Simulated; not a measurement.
# Quasiparticle gap of Sb (honeycomb bilayer)

Aim: the quasiparticle gap of Sb (honeycomb bilayer), starting from PBEsol.

Method: PBEsol, then G0W0 on it, plane waves, PAW.

## (1) Set-up

The cell holds 4 atoms: 4 Sb. Cell: a = 4.120 Å, b = 4.120 Å, c = 40.400 Å, α = 90.0°, β = 90.0°, γ = 120.0°. Regions: layer 1 (Sb-hc), 2 atoms (2 Sb); layer 2 (Sb-hc), 2 atoms (2 Sb). Vacuum lies along c.

The start is a generated structure, not a measured one. At the settings of the band run the largest force is still 0.07 eV/Å. Spin-orbit coupling is left out unless a step names it. The Coulomb interaction is cut off across the vacuum.

## (2) Relaxation

Gaps follow bond lengths, so the structure is brought to rest first.

This step: DFT, PBEsol-D3(BJ), plane waves, PAW; PAW set soft_1.

The input, input.yaml:

```yaml
crystal:
  lattice:
    - [4.12, 0.0, 0.0]
    - [-2.06, 3.5680246636, 0.0]
    - [0.0, 0.0, 40.4]
  atoms:
    - { symbol: Sb, position: [0.3333333333, 0.6666666667, 0.4591584159] }
    - { symbol: Sb, position: [0.6666666667, 0.3333333333, 0.4185643565] }
    - { symbol: Sb, position: [0.6666666667, 0.3333333333, 0.5814356435] }
    - { symbol: Sb, position: [0.3333333333, 0.6666666667, 0.5408415841] }
  periodic: [true, true, false]
kpoints:
  mp_grid: { grid: [6, 6, 1] }
hamiltonian:
  xc: pbesol
  dispersion: d3bj
  pseudopotentials: { kind: paw, paw: { folder: soft_1 }, xc_functional: pbe }
scf:
  occupations: { method: fermi_dirac, width: 0.02 }
relax:
  f_tol: 0.01
  max_steps: 100
  cell: {}
```

Launch:

```sh
$ dft run input.yaml --threads 4 --pin off --max-ram 17510MiB --backend cpu --events-out ev --progress --plain --runs-dir out
```

Numbers of over 12 decimals in the logs are rounded to 6 here.

Log:

```text
Engine: dft, aarch64-unknown-linux-gnu
Pseudopotentials: kind: paw
Pseudopotential: Sb, paw, valence charge 15, recommended cutoff 420 eV (normal), soft_1/Sb.paw
Functional definition: PBEsol
  exchange = pbesol_x
  correlation = pbesol_c
Crystal: 4 atoms, lattice volume = 593.891 Å³
Basis set: ecut = 420 eV, 11511 PW (Γ), exchange–correlation on 60×60×576 points (8 copies of the dense FFT grid, shifted against one another)
Bands: 36, of which v1, the nominal top of the filled ones, is band 30 counted from 1 (29 counted from 0)
Symmetry: 12 space group operations
Space group: P-6m2 (ITA 187), of the structure as read, at distance tolerance 8.4e-5 Å
k-points: 7 of 36 (time reversal used)
Non-local potential: Sb, projectors of the file, l = 0: 2, l = 1: 2, l = 2: 2, l = 3: 1
PAW form: soft (Blöchl's): semilocal exchange-correlation on the pseudo side does not see the compensation charge
PAW frozen core: Sb, regenerated for the run's functional, and the local potential with it (the file was generated under x = pbe(κ = 0.804, μ = 0.219515), c = pbe(β = 0.066725))
PAW one-centre angular grid: Sb, 590 points (default); XC on 64 Gauss nodes
Initial density: superposition of atomic densities (neutral atoms: chi_scale 0, normalization atom)
Initial wavefunctions: pseudopotential atomic-orbital guess
Functional: x = pbesol(κ = 0.804, μ = 0.123457), c = pbesol(β = 0.046)
iter 1 solved again at ethr=7.93e-4 eV; its pass at ethr=3.10e-3 eV (dr2=4.76e-1 eV) is discarded
SCF iter   1: F=—  HF=-25632.896491 eV  |F-HF|=—  |Δ(HF+E_count)|=         —  Δρ=8.48e-3  dr2=4.79e-1  ethr=7.93e-4  ⟨swp⟩=2.0  Hψ=1955  notcnv=0
preconditioner: auto → Resta (q_TF=auto, 1.862 Å⁻¹)  ε∞=1.9  [insulator: Δε(μ)=0.246 eV  Ē_g=7.368 eV  σ=0.020 eV  W_gap=1.00  n_scr=64 (ndim 8)  ℏωp=6.8 eV  f_vac=0.729  D(μ)=0.07/eV (n_scr^D=0)  ε∞_Penn≈1.9  vacuum switching on, ρ_ref=3.9e-3 e/Å³]
SCF iter   2: F=—  HF=-25632.809425 eV  |F-HF|=—  |Δ(HF+E_count)|=   8.71e-2  Δρ=4.43e-3  dr2=1.24e-1  ethr=7.93e-4  ⟨swp⟩=2.3  Hψ=326  notcnv=0
preconditioner: auto → LDOS  [insulator: Δε(μ)=0.236 eV  Ē_g=7.328 eV  σ=0.020 eV  W_gap=0.99  n_scr=64 (ndim 8)  ℏωp=6.8 eV  f_vac=0.730  D(μ)=0.09/eV (n_scr^D=2)  ε∞_Penn≈1.9  β→1.0]
SCF iter   3: F=—  HF=-25632.796173 eV  |F-HF|=—  |Δ(HF+E_count)|=   1.33e-2  Δρ=1.12e-3  dr2=6.26e-2  ethr=2.07e-4  ⟨swp⟩=4.9  Hψ=596  notcnv=0
SCF iter   4: F=—  HF=-25632.788570 eV  |F-HF|=—  |Δ(HF+E_count)|=   7.60e-3  Δρ=2.99e-4  dr2=8.93e-4  ethr=1.04e-4  ⟨swp⟩=3.7  Hψ=382  notcnv=0
SCF iter   5: F=—  HF=-25632.788703 eV  |F-HF|=—  |Δ(HF+E_count)|=   1.33e-4  Δρ=1.29e-4  dr2=2.24e-4  ethr=1.49e-6  ⟨swp⟩=3.7  Hψ=637  notcnv=0  defer=1
SCF iter   6: F=—  HF=-25632.788663 eV  |F-HF|=—  |Δ(HF+E_count)|=   4.00e-5  Δρ=2.01e-5  dr2=5.49e-6  ethr=3.73e-7  ⟨swp⟩=3.1  Hψ=538  notcnv=0  defer=1
SCF iter   7: F=—  HF=-25632.788740 eV  |F-HF|=—  |Δ(HF+E_count)|=   7.72e-5  Δρ=5.48e-6  dr2=2.95e-7  ethr=9.15e-9  ⟨swp⟩=3.9  Hψ=540  notcnv=0  defer=1
SCF iter   8: F=-25632.788741 eV  HF=-25632.788741 eV  |F-HF|=4.62e-9  |Δ(HF+E_count)|=   1.99e-7  Δρ=2.01e-6  dr2=2.88e-8  ethr=1.67e-10  ⟨swp⟩=6.9  Hψ=1230  notcnv=0
SCF 1 converged in 8 iterations: F = -25632.788741 eV  dr2 = 2.88e-8
  greatest PAW one-centre occupation: 0.996 electrons in one spin orbital (limit 2), on the Sb atom at site 1 (counted from 0), in its partial waves of l = 2
relax step   1: F+E_penalty+E_count = -25632.78874063 eV  Δ(F+E_penalty+E_count) = +0.000e0 eV  max|allowed force component| = 7.353e-1 eV/Å  Δτ_max = 0.0000 Å  P = -1.939 N/m  Ω = 593.891 Å³  fix = [c, alpha, beta]  reactions: c -0.000 N/m  (8 SCF iters, dr2 threshold 1.00e-7 eV, accepted)
[...]
relax step   2: F+E_penalty+E_count = -25632.89079371 eV  Δ(F+E_penalty+E_count) = -1.021e-1 eV  max|allowed force component| = 5.483e-1 eV/Å  Δτ_max = 0.1948 Å  P = -0.368 N/m  Ω = 583.929 Å³  energy of the carried Pulay correction = +2.265e-4 eV  fix = [c, alpha, beta]  reactions: c -0.000 N/m  (7 SCF iters, dr2 threshold 4.00e-7 eV, accepted)
[...]
relax step   3: F+E_penalty+E_count = -25632.92206233 eV  Δ(F+E_penalty+E_count) = -3.127e-2 eV  max|allowed force component| = 8.065e-2 eV/Å  Δτ_max = 0.0810 Å  P = -1.376 N/m  Ω = 585.674 Å³  energy of the carried Pulay correction = +1.866e-4 eV  fix = [c, alpha, beta]  reactions: c -0.000 N/m  (7 SCF iters, dr2 threshold 4.00e-7 eV, accepted)
[...]
relax step   4: F+E_penalty+E_count = -25632.94829718 eV  Δ(F+E_penalty+E_count) = -2.623e-2 eV  max|allowed force component| = 8.165e-2 eV/Å  Δτ_max = 0.0244 Å  P = -0.393 N/m  Ω = 567.791 Å³  energy of the carried Pulay correction = +6.017e-4 eV  fix = [c, alpha, beta]  reactions: c -0.000 N/m  (7 SCF iters, dr2 threshold 4.00e-7 eV, accepted)
[...]
relax step   5: F+E_penalty+E_count = -25632.95232164 eV  Δ(F+E_penalty+E_count) = -4.024e-3 eV  max|allowed force component| = 2.270e-2 eV/Å  Δτ_max = 0.0339 Å  P = -0.044 N/m  Ω = 563.231 Å³  energy of the carried Pulay correction = +7.096e-4 eV  fix = [c, alpha, beta]  reactions: c -0.000 N/m  (6 SCF iters, dr2 threshold 4.00e-7 eV, accepted)
[...]
relax step   6: F+E_penalty+E_count = -25632.95280963 eV  Δ(F+E_penalty+E_count) = -4.880e-4 eV  max|allowed force component| = 2.473e-3 eV/Å  Δτ_max = 0.0198 Å  P = -0.015 N/m  Ω = 562.697 Å³  energy of the carried Pulay correction = +7.223e-4 eV  fix = [c, alpha, beta]  reactions: c -0.000 N/m  (7 SCF iters, dr2 threshold 3.22e-8 eV, accepted)
[...]
relax step   7: F+E_penalty+E_count = -25632.95208334 eV  Δ(F+E_penalty+E_count) = +7.263e-4 eV  max|allowed force component| = 2.153e-3 eV/Å  Δτ_max = 0.0000 Å  P = -0.017 N/m  Ω = 562.697 Å³  fix = [c, alpha, beta]  reactions: c -0.000 N/m  stress off target by 1.65e-2 N/m on what of the cell is left free  SCF on the basis re-selected at this cell (its energy is not comparable with the rows above)  (7 SCF iters)
basis re-selected at this cell: Δ(F+E_penalty+E_count) = +7.263e-4 eV, ΔP = -0.001 N/m vs the last step (what re-selecting the basis moved, of the pressure what is left beyond the Pulay correction that the steps carried, after the strain that the cell walked since its last selection, with what the two solves' SCF thresholds leave and, on support functions, any second-order correction that the steps lacked; it is no measure of the basis error at this ecutwfc). The dense FFT grid was sized anew with the basis: this SCF ran on 27×27×288 points, the steps before it on 30×30×288, so part of this shift can come from that change (see relax.cell in the input reference). [rest of the remark cut]
SCF converged after 7 iterations
Free energy (F): -25632.952083 eV
Harris-Foulkes:  -25632.952083 eV  (|F-HF|=1.09e-10)
Internal energy: -25632.952083 eV  (E = F + TS)
E sigma→0 (E₀):  -25632.952083 eV
Fermi energy:    -4.315358 eV
--- Per-component energies (eV) ---
  E_band       = -1518.213635
  E_kinetic    = 652.879031
  E_local      = -165688.426659  (includes V_loc(G=0)·N_el)
  E_nonlocal   = 1565.995646
  E_hartree    = 81871.290766
  E_xc         = -391.781328
  E_vxc        = -361.577691  (∫ρ·V_xc dr)
  E_paw        = -17871.073450  (= ΣΔE_a)
  E_vpaw       = -1429.666123  (= ΣTr[D̂ρ^β])
  E_aug_tail   = 0.000523  (compensation charges beyond the density's cutoff)
  E_ewald      = 74227.924599
  E_disp       = -1.088632  (pairwise vdW)
  E_core_change = 1.327420  (= ΣΔE_core)
  E_smearing   = -0.000000  (= −TS)
  E_closure    = 0.000000  (closes the sum)
  Σ components = -25632.952083   (vs F -25632.952083, Δ=0.00e0)
--- Forces (eV/Å), atoms counted from 1 ---
  atom   1  Sb     0.00000000    -0.00000000    -0.00215320
  atom   2  Sb    -0.00000000     0.00000000     0.00066514
  atom   3  Sb    -0.00000000     0.00000000    -0.00066514
  atom   4  Sb     0.00000000    -0.00000000     0.00215320
  max |Σ_I F_I| component: 1.85e-17 eV/Å
--- 2D stress c σ (N/m, compression-positive) ---
       -0.016510      -0.000000       0.000000
       -0.000000      -0.016510      -0.000000
        0.000000       0.000000       0.000000
  P = ½ c Tr σ = -0.0165 N/m
--- Relaxed structure (6 steps of the walk, 6 accepted, 1 SCFs on fresh bases) ---
  F+E_penalty+E_count = -25632.95208334 eV   max|allowed force component| = 2.153e-3 eV/Å   (the final SCF, on the basis selected at the relaxed cell)
  cell:  # Å, volume = 562.6973 Å³
    - [4.010342, 0, 0.0]
    - [-2.005171, 3.473058, 0.0]
    - [0.0, 0.0, 40.4]
  atoms:
    - { symbol: Sb, position: [0.333333, 0.666667, 0.452516] }
    - { symbol: Sb, position: [0.666667, 0.333333, 0.411841] }
    - { symbol: Sb, position: [0.666667, 0.333333, 0.588159] }
    - { symbol: Sb, position: [0.333333, 0.666667, 0.547484] }
```

The job ended after 16 s (4 threads of Arm Neoverse V2, shared host; peak memory 0.86 GiB; 62 s of CPU time).

The steps of the relaxation:

```
step  energy less that of the first step (eV)  largest force component (eV/Å)  volume (Å³)
   1                                   0.0000                          0.7353       593.89
   2                                  -0.1021                          0.5483       583.93
   3                                  -0.1333                          0.0806       585.67
   4                                  -0.1596                          0.0816       567.79
   5                                  -0.1636                          0.0227       563.23
   6                                  -0.1641                          0.0025       562.70
  7*                                  -0.1633                          0.0022       562.70
```

Relaxation steps marked * repeat the geometry before them on a plane-wave basis chosen anew for their cell, so energy and pressure can jump there.

The run keeps the 12 symmetry operations that it works with, so distortions that break them were not tested.

```
cell as run  before  after  change
      a (Å)   4.120  4.010  -2.7 %
      b (Å)   4.120  4.010  -2.7 %
```

The atoms that moved most (Å, along periodic axes as changes of fractional coordinates times the final cell, across vacuum about the mean position):

```
atom     dx     dy      dz  length
 Sb2  0.000  0.000  -0.272   0.272
 Sb3  0.000  0.000   0.272   0.272
 Sb4  0.000  0.000   0.268   0.268
 Sb1  0.000  0.000  -0.268   0.268
```

The relaxed structure:

```xyz
4
Lattice="4.0103 0.0000 0.0000 -2.0052 3.4731 0.0000 0.0000 0.0000 40.4000" Properties=species:S:1:pos:R:3
Sb    0.0000    2.3154   18.2816
Sb    2.0052    1.1577   16.6384
Sb    2.0052    1.1577   23.7616
Sb    0.0000    2.3154   22.1184
```

## (3) The PBEsol band structure

Levels along a band path, at the cheap level, show where the edges lie and whether the meshes to come will hold them.

This step: DFT, PBEsol, plane waves, PAW; PAW set soft_1.

The cell differs from the one that the last finished run ended in (c 40.400 → 37.400 Å).

The input, input.yaml:

```yaml
crystal:
  lattice:
    - [4.0103421423, 0.0, 0.0]
    - [-2.0051710711, 3.4730581731, 0.0]
    - [0.0, 0.0, 37.4]
  atoms:
    - { symbol: Sb, position: [0.3333333333, 0.6666666667, 0.4487071665] }
    - { symbol: Sb, position: [0.6666666667, 0.3333333333, 0.4047697972] }
    - { symbol: Sb, position: [0.6666666667, 0.3333333333, 0.5952302028] }
    - { symbol: Sb, position: [0.3333333333, 0.6666666667, 0.5512928335] }
  periodic: [true, true, false]
kpoints:
  mp_grid: { grid: [6, 6, 1] }
  band_path:
    path:
      - [0, 0, 0]
      - [0.5, 0, 0]
      - [0.3333333333333, 0.3333333333333, 0]
      - [0, 0, 0]
    npoints: 10
hamiltonian:
  xc: pbesol
  pseudopotentials: { kind: paw, paw: { folder: soft_1 }, xc_functional: pbe }
scf:
  occupations: { method: fermi_dirac, width: 0.02 }
  n_extra_bands: 5
output:
  eigenvalues: true
  forces: true
  stress: true
  write_density: true
  write_potential: true
  elf: true
  volumetric_format: npy
```

Log:

```text
[...]
Crystal: 4 atoms, lattice volume = 520.913 Å³
Basis set: ecut = 420 eV, 10229 PW (Γ), exchange–correlation on 54×54×500 points (8 copies of the dense FFT grid, shifted against one another)
Bands: 35, of which v1, the nominal top of the filled ones, is band 30 counted from 1 (29 counted from 0)
Symmetry: 12 space group operations
[...]
k-points: 7 of 36 (time reversal used)
[...]
SCF iter   8: F=-25631.863470 eV  HF=-25631.863470 eV  |F-HF|=1.19e-8  |Δ(HF+E_count)|=   1.12e-6  Δρ=9.13e-7  dr2=7.39e-9  ethr=1.67e-10  ⟨swp⟩=18.3  Hψ=2470  notcnv=0
SCF 1 converged in 8 iterations: F = -25631.863470 eV  dr2 = 7.39e-9
[...]
NSCF: frozen V_eff on 31 k-points
SCF converged after 8 iterations
Free energy (F): -25631.863470 eV
[...]
Internal energy: -25631.863470 eV  (E = F + TS)
E sigma→0 (E₀):  -25631.863470 eV
Fermi energy:    -4.315382 eV
[...]
--- Forces (eV/Å), atoms counted from 1 ---
  atom   1  Sb     0.00000000    -0.00000000    -0.06686307
  atom   2  Sb    -0.00000000     0.00000000    -0.07185609
  atom   3  Sb     0.00000000     0.00000000     0.07185609
  atom   4  Sb     0.00000000    -0.00000000     0.06686307
  max |Σ_I F_I| component: 9.25e-17 eV/Å
--- 2D stress c σ (N/m, compression-positive) ---
        1.242897      -0.000000       0.000000
        0.000000       1.242897       0.000000
        0.000000       0.000000       0.000000
  P = ½ c Tr σ = 1.2429 N/m
--- Band table (eV; the first three rows and the last of 7) ---
  k-point 0: bands = [... 26 lower, -4.7325, -4.7325, -4.6582, -4.6582, -3.0935, -2.6086, -1.9601, -1.9601, ... 1 higher]
  k-point 1: bands = [... 26 lower, -6.0811, -5.3448, -5.2711, -4.8381, -3.1264, -2.8016, -1.4910, -1.4347, ... 1 higher]
  k-point 2: bands = [... 26 lower, -6.1974, -6.1414, -6.0683, -5.3929, -3.9510, -3.2320, -2.0862, -1.3666, ... 1 higher]
  k-point 6: bands = [... 26 lower, -7.3253, -6.8899, -6.6992, -6.3364, -3.8609, -3.2821, -1.7860, -1.7309, ... 1 higher]
```

The job ended after 7.5 s (4 threads; peak memory 0.93 GiB; 29 s of CPU time).

Numbers from this step:

```
filled bands                    : 30
gap                             : 0.7071 eV
valence top at                  : Γ
conduction bottom at            : k = (0.000, 0.333, 0.000)
least direct gap                : 1.236 eV
cell height                     : 37.40 Å
thickness between outer atoms   : 7.123 Å
ionisation potential (top face) : 4.658 eV
electron affinity (top face)    : 3.951 eV
```

The gap is indirect, with the least direct gap 0.53 eV higher.

Electronic bands along the path, in eV, zero at the top of the highest nominally filled band:

```
  point  band 27  band 28  band 29  band 30  band 31  band 32  band 33  band 34
      Γ    -0.07    -0.07     0.00     0.00     1.56     2.05     2.70     2.70
halfway    -1.37    -1.13    -1.05    -0.30     0.93     1.45     3.15     3.33
      M    -2.18    -1.79    -1.71    -1.52     1.23     1.60     1.69     2.80
halfway    -2.68    -2.28    -2.10    -1.48     1.34     2.06     2.54     2.63
      K    -2.67    -2.23    -2.04    -1.68     0.80     1.38     2.87     2.93
halfway    -2.17    -2.07    -1.30    -0.28     1.70     2.37     2.43     2.83
      Γ    -0.07    -0.07     0.00     0.00     1.56     2.05     2.70     2.70
```

Valence density in the ca plane at fractional y = 0.333, with atoms of Sb within 0.2 Å of it. It is the smooth field of the valence electrons, not physical close to the nuclei.

Ten steps, logarithmic in the rise over the least value, from '0' (0 e/Å³) to '9' (14 e/Å³), each cell a mean:
```
00000000123322211100000011122232210000000000
00000001246643211000000001123565321000000000
00000002368974210000000000124798631000000000
00000012479984210000000000125899631000000000
00000001368863210000000000124788531000000000
00000001235542211000000001123455321000000000
00000000122222211100000011122222210000000000
00000000011112221100000112222111100000000000
00000000000111222110000112221110000000000000
00000000000111222110000112221110000000000000
00000000011122221100000111222111100000000000
```
Columns run along c (16.0 Å, from fractional 0.30 to 0.73 of the cell), rows up along a (4.0 Å). Atoms in or near the plane, at fractional coordinates: Sb at (0.40, 0.67), Sb at (0.60, 0.67).

Electrostatic potential energy in the ca plane at fractional y = 0.333, with atoms of Sb within 0.2 Å of it. With pseudopotentials it is smooth inside the atoms' cores, unlike the true potential.

Ten even steps from '0' (-44 eV) to '9' (0 eV), each cell a mean:
```
99999999876678899999999999988766899999999999
99999999731026899999999999985201489999999999
99999998500003899999999999972000169999999999
99999998400003799999999999971000058999999999
99999998510004899999999999973000169999999999
99999999742137899999999999986312589999999999
99999999987678889999999999888767899999999999
99999999999998888999999988888999999999999999
99999999999998877899999987788999999999999999
99999999999998878899999987788999999999999999
99999999998888888999999988888888999999999999
```
Columns run along c (16.0 Å, from fractional 0.30 to 0.73 of the cell; values clipped at the 3rd and 97th percentile), rows up along a (4.0 Å). Atoms in or near the plane, at fractional coordinates: Sb at (0.40, 0.67), Sb at (0.60, 0.67).

(Part 1 of 2 ends here.)

[Paths, hosts, dates, memory and timing lines, banners, echoed tables and standing remarks are left out of the program output.]

[Logs are printed without paths, hosts, clocks, repeated set-up lines and the standing remarks that a program may print on its own settings, such as how far it seeks lower states.]

[Runs of the session that timed out or met a known fault of the program may be left out.]

[Cells called generated may have been cut or substituted from an entry of the Crystallography Open Database or the Materials Project.]

[Hosts, paths, dates, database ids (printed as entryN), source tags and the programs' standing remarks are cut or masked in the printed files.]
